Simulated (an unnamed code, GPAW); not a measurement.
# STM contrast on Ba(100) monolayer

What would a tunnelling microscope show on Ba(100) monolayer?

Calculated with GPAW 26.7.0 and the unnamed code; unnamed-code plane waves; slab in vacuum with a dipole correction, relaxation; PAW set soft_1, in the first sound run; inputs show where later runs differ.

## Step 1: The starting structure

The cell holds 1 atom: 1 Ba. Cell: a = 5.020 Å, b = 5.020 Å, c = 18.000 Å, α = 90.0°, β = 90.0°, γ = 90.0°. Vacuum lies along c.

## Step 2: Relaxing the atoms

The atoms are relaxed first, since the surface dipole, and with it the work function, follows the positions of the outer layers.

File input.yaml:

```yaml
crystal:
  lattice:
    - [5.02, 0.0, 0.0]
    - [0.0, 5.02, 0.0]
    - [0.0, 0.0, 18.0]
  atoms:
    - { symbol: Ba, position: [0.5, 0.5, 0.5] }
kpoints:
  mp_grid: { grid: [6, 6, 1] }
hamiltonian:
  xc: pbe
  pseudopotentials: { kind: paw, paw: { folder: soft_1 } }
scf:
  occupations: { method: fermi_dirac, width: 0.1 }
efield:
  axis: 3
  dipole_correction: true
  ramp_width: 0.05
relax:
  f_tol: 0.02
  max_steps: 60
output:
  write_potential: true
  write_density: true
  volumetric_format: npy
```

Run with:

```bash
$ dft run input.yaml --threads 4 --pin off --max-ram 8192MiB --backend cpu --events-out ev --progress --plain --runs-dir out
```

Numbers of over 12 decimals in the logs are rounded to 6 here.

The program printed:

```text
Engine: dft, aarch64-unknown-linux-gnu
Pseudopotentials: kind: paw
Pseudopotential: Ba, paw, valence charge 10, recommended cutoff 420 eV (normal), soft_1/Ba.paw
Functional definition: PBE
  parameter kappa = 0.804
  parameter beta = 0.066725
  exchange = pbe_x(kappa = kappa, mu = beta*pi^2/3)
  correlation = pbe_c(beta = beta)
Crystal: 1 atoms, lattice volume = 453.607 Å³
Basis set: ecut = 420 eV, 8905 PW (Γ), exchange–correlation on 72×72×250 points (8 copies of the dense FFT grid, shifted against one another)
Bands: 9, of which v1, the nominal top of the filled ones, is band 5 counted from 1 (4 counted from 0)
Symmetry: 8 space group operations
k-points: 10 of 36
Non-local potential: Ba, projectors of the file, l = 0: 3, l = 1: 2, l = 2: 2, l = 3: 2
PAW form: soft (Blöchl's): semilocal exchange-correlation on the pseudo side does not see the compensation charge
PAW one-centre angular grid: Ba, 194 points (default); XC on 64 Gauss nodes
Initial density: superposition of atomic densities (neutral atoms: chi_scale 0, normalization atom)
Initial wavefunctions: pseudopotential atomic-orbital guess
Functional: x = pbe(κ = 0.804, μ = 0.219515), c = pbe(β = 0.066725)
iter 1 solved again at ethr=3.08e-3 eV; its pass at ethr=3.10e-3 eV (dr2=3.08e-1 eV) is discarded
SCF iter   1: F=—  HF=-5948.675962 eV  |F-HF|=—  |Δ(HF+E_count)|=         —  Δρ=3.70e-3  dr2=3.38e-1  ethr=3.08e-3  p=-0.000 e·Å  D=-1.66e-15 V/Å  ΔV_dip=0.00 eV  dr2_dipole=2.05e-13  V_vac-E_F(+/−)=3.14/3.14 eV  ⟨swp⟩=1.0  Hψ=1088  notcnv=0
efield: sawtooth ramp at fractional position 0.9750 (placed from the atoms, in the widest stretch of the axis that holds none; the zero of the levels goes with the place), width 0.0500; the density the first Hamiltonian is built on has a dipole p = -0.000 e·Å; the dipole correction subtracts the counter field D = -1.66e-15 V/Å, which shifts the + side's vacuum level by +0.00 eV against the − side's; the planar-averaged density in the ramp window peaks in size at 5.7e-8 e/Å³
preconditioner: auto → LDOS  [metal: Δε(μ)=0.137 eV  Ē_g=1.561 eV  σ=0.100 eV  W_gap=0.33  n_scr=28 (ndim 8)  ℏωp=2.5 eV  f_vac=0.609  D(μ)=1.76/eV (n_scr^D=4)  β→1.0]
SCF iter   2: F=—  HF=-5948.602676 eV  |F-HF|=—  |Δ(HF+E_count)|=   7.33e-2  Δρ=9.74e-4  dr2=8.39e-3  ethr=3.08e-3  p=-0.000 e·Å  D=-2.73e-6 V/Å  ΔV_dip=0.00 eV  dr2_dipole=3.22e-10  V_vac-E_F(+/−)=2.41/2.41 eV  ⟨swp⟩=2.1  Hψ=130  notcnv=0
SCF iter   3: F=—  HF=-5948.608243 eV  |F-HF|=—  |Δ(HF+E_count)|=   5.57e-3  Δρ=3.36e-4  dr2=1.40e-3  ethr=8.39e-5  p=-0.000 e·Å  D=-1.55e-6 V/Å  ΔV_dip=0.00 eV  dr2_dipole=3.67e-11  V_vac-E_F(+/−)=2.38/2.38 eV  ⟨swp⟩=2.2  Hψ=139  notcnv=0
SCF iter   4: F=—  HF=-5948.608866 eV  |F-HF|=—  |Δ(HF+E_count)|=   6.23e-4  Δρ=1.13e-4  dr2=9.99e-5  ethr=1.40e-5  p=-0.000 e·Å  D=-1.36e-6 V/Å  ΔV_dip=0.00 eV  dr2_dipole=7.17e-11  V_vac-E_F(+/−)=2.36/2.36 eV  ⟨swp⟩=2.9  Hψ=180  notcnv=0
SCF iter   5: F=—  HF=-5948.608935 eV  |F-HF|=—  |Δ(HF+E_count)|=   6.89e-5  Δρ=2.60e-5  dr2=6.40e-6  ethr=9.99e-7  p=0.000 e·Å  D=2.86e-7 V/Å  ΔV_dip=-0.00 eV  dr2_dipole=4.66e-11  V_vac-E_F(+/−)=2.37/2.37 eV  ⟨swp⟩=3.0  Hψ=181  notcnv=0
SCF iter   6: F=—  HF=-5948.608938 eV  |F-HF|=—  |Δ(HF+E_count)|=   3.03e-6  Δρ=5.14e-6  dr2=2.84e-7  ethr=6.40e-8  p=-0.000 e·Å  D=-4.49e-7 V/Å  ΔV_dip=0.00 eV  dr2_dipole=2.75e-11  V_vac-E_F(+/−)=2.37/2.37 eV  ⟨swp⟩=2.4  Hψ=156  notcnv=0
SCF iter   7: F=-5948.608939 eV  HF=-5948.608938 eV  |F-HF|=1.45e-8  |Δ(HF+E_count)|=   5.47e-7  Δρ=1.09e-6  dr2=1.51e-8  ethr=1.00e-9  p=0.000 e·Å  D=4.75e-7 V/Å  ΔV_dip=-0.00 eV  dr2_dipole=4.13e-11  V_vac-E_F(+/−)=2.37/2.37 eV  ⟨swp⟩=9.6  Hψ=660  notcnv=0
SCF 1 converged in 7 iterations: F = -5948.608939 eV  dr2 = 1.51e-8
  Residual-converged pass: ⟨swp⟩=1.1  Hψ=131  notcnv=0  max |occ|·‖R‖ = 6.8e-9 eV (tolerance 1.0e-8 eV)  dr2=1.51e-8  dr2_onsite=9.96e-11  max |Δocc| = 2.1e-11
  greatest PAW one-centre occupation: 0.960 electrons in one spin orbital (limit 2), on the Ba atom at site 0 (counted from 0), in its partial waves of l = 0
relax step   1: F+E_penalty+E_count = -5948.60893851 eV  Δ(F+E_penalty+E_count) = +0.000e0 eV  max|allowed force component| = 0.000e0 eV/Å  Δτ_max = 0.0000 Å  (7 SCF iters, accepted)
NSCF: frozen V_eff on 10 k-points
the band table was solved once a step of the walk had ended and its energy, with any forces and stress, was formed, with the checks that follow a solve (972 applications of the Hamiltonian). They found nothing against the state; the energy, forces and stress were not computed again (output.eigenvalues in the input reference)
WARN: The output density's exchange-correlation potential varies sharply where the density is thin. Do not read a vacuum level from v_tot or v_xc, or from such a field of the output density. On a cell that repeats whose density bears no net charge and no dipole along the vacuum's axis use v_es (v_loc + v_h of the components); under efield.dipole_correction with no amplitude use v_es + v_field, which holds any externa [...]
SCF converged after 7 iterations
Free energy (F): -5948.608939 eV
Harris-Foulkes:  -5948.608938 eV  (|F-HF|=1.45e-8)
Internal energy: -5948.529662 eV  (E = F + TS)
E sigma→0 (E₀):  -5948.569300 eV
Entropy (-TS):   -0.079277 eV (-79.277 meV/atom)
Fermi energy:    -1.047938 eV
Dipole field:    D = -0.000005 V/Å  (p = -0.000013 e·Å, saw-weighted, corrected)
Work function:   Φ+ = 2.3686 eV   Φ− = 2.3685 eV
Levels:          The Fermi level and band energies are counted from a zero that moves with the ramp; work functions are not
--- Per-component energies (eV) ---
  E_band       = -165.792622
  E_kinetic    = 153.843671
  E_local      = -1322.231473  (includes V_loc(G=0)·N_el)
  E_nonlocal   = 92.835902
  E_hartree    = 536.941006
  E_xc         = -193.917692
  E_vxc        = -122.393091  (∫ρ·V_xc dr)
  E_paw        = -5195.151233  (= ΣΔE_a)
  E_vpaw       = -41.730735  (= ΣTr[D̂ρ^β])
  E_aug_tail   = -0.000002  (compensation charges beyond the density's cutoff)
  E_efield     = 0.000000  (sawtooth field / dipole correction)
  E_vefield    = 0.000000  (∫n·V_field dr)
  E_ewald      = -20.849841
  E_smearing   = -0.079277  (= −TS)
  E_closure    = -0.000000  (closes the sum)
  Σ components = -5948.608939   (vs F -5948.608939, Δ=0.00e0)
--- Forces (eV/Å), atoms counted from 1 ---
  atom   1  Ba     0.00000000     0.00000000     0.00000600
  max |Σ_I F_I| component: 6.00e-6 eV/Å
--- Band table (eV; the first three rows and the last of 10) ---
  k-point 0: bands = ["-31.4589", "-16.6919", "-16.4529", "-16.4529", "-2.8271", "-0.9103", "-0.6035", "-0.5743", "0.5440"]
  k-point 1: bands = ["-31.4583", "-16.6904", "-16.4696", "-16.4516", "-2.6111", "-0.8083", "-0.6317", "-0.4776", "0.4776"]
  k-point 2: bands = ["-31.4572", "-16.6875", "-16.5026", "-16.4489", "-2.0663", "-0.7521", "-0.6595", "-0.2874", "0.5047"]
  k-point 9: bands = ["-31.4542", "-16.6803", "-16.5123", "-16.5123", "-1.1798", "-0.4453", "-0.4453", "-0.1268", "0.6022"]
--- Relaxed structure (1 steps of the walk, 1 accepted, 0 SCFs on fresh bases) ---
  F+E_penalty+E_count = -5948.60893851 eV   max|allowed force component| = 0.000e0 eV/Å
  atoms:
    - { symbol: Ba, position: [0.5, 0.5, 0.5] }
```

Run time: 2 s. Hardware: 4 threads of Arm Neoverse V2, shared host; peak memory 0.61 GiB.

The forces vanish from the start, and no atom moves.

This step gave:

* free energy: -5948.6089 eV
* smearing term TS: 0.07928 eV
* gap by band count: 0.1651 eV
* symmetry operations: 8
* upper work function: 2.369 eV
* lower work function: 2.369 eV
* dipole along the normal: -1.32e-5 e·Å
* dipole field: -5.27e-6 V/Å
* vacuum level above: 1.321 eV
* vacuum level below: 1.321 eV

Table of electrostatic potential energy of an electron (with the applied field's), less the Fermi level, planar mean by z:

```csv
z (Å),"electrostatic potential energy of an electron (with the applied field's), less the Fermi level, planar mean (eV)"
0.0,2.37
0.5,2.37
1.0,2.37
1.5,2.37
2.0,2.37
2.5,2.37
3.0,2.37
3.5,2.37
4.0,2.37
4.5,2.36
5.0,2.35
5.5,2.32
6.0,2.24
6.5,2.08
7.0,1.71
7.5,0.947
8.0,-0.869
8.5,-4.66
9.0,-6.76
9.5,-4.66
10.0,-0.869
10.5,0.947
11.0,1.71
11.5,2.08
12.0,2.24
12.5,2.32
13.0,2.35
13.5,2.36
14.0,2.37
14.5,2.37
15.0,2.37
15.5,2.37
16.0,2.37
16.5,2.37
17.0,2.37
17.5,2.37
```

Valence density, planar mean against z:

```csv
z (Å),"valence density, planar mean (e/Å³)"
3,9.9e-6
4,6.4e-5
5,3.8e-4
6,0.00198
7,0.00849
8,0.0729
9,0.210
10,0.0729
11,0.00849
12,0.00198
13,3.8e-4
14,6.4e-5
15,9.9e-6
```

[end of part 1 of 2]

[Logs are printed without paths, hosts, clocks, repeated set-up lines and the standing remarks that a program may print on its own settings, such as how far it seeks lower states.]

[Hosts, paths, dates, database ids (printed as entryN), source tags and the programs' standing remarks are cut or masked in the printed files.]
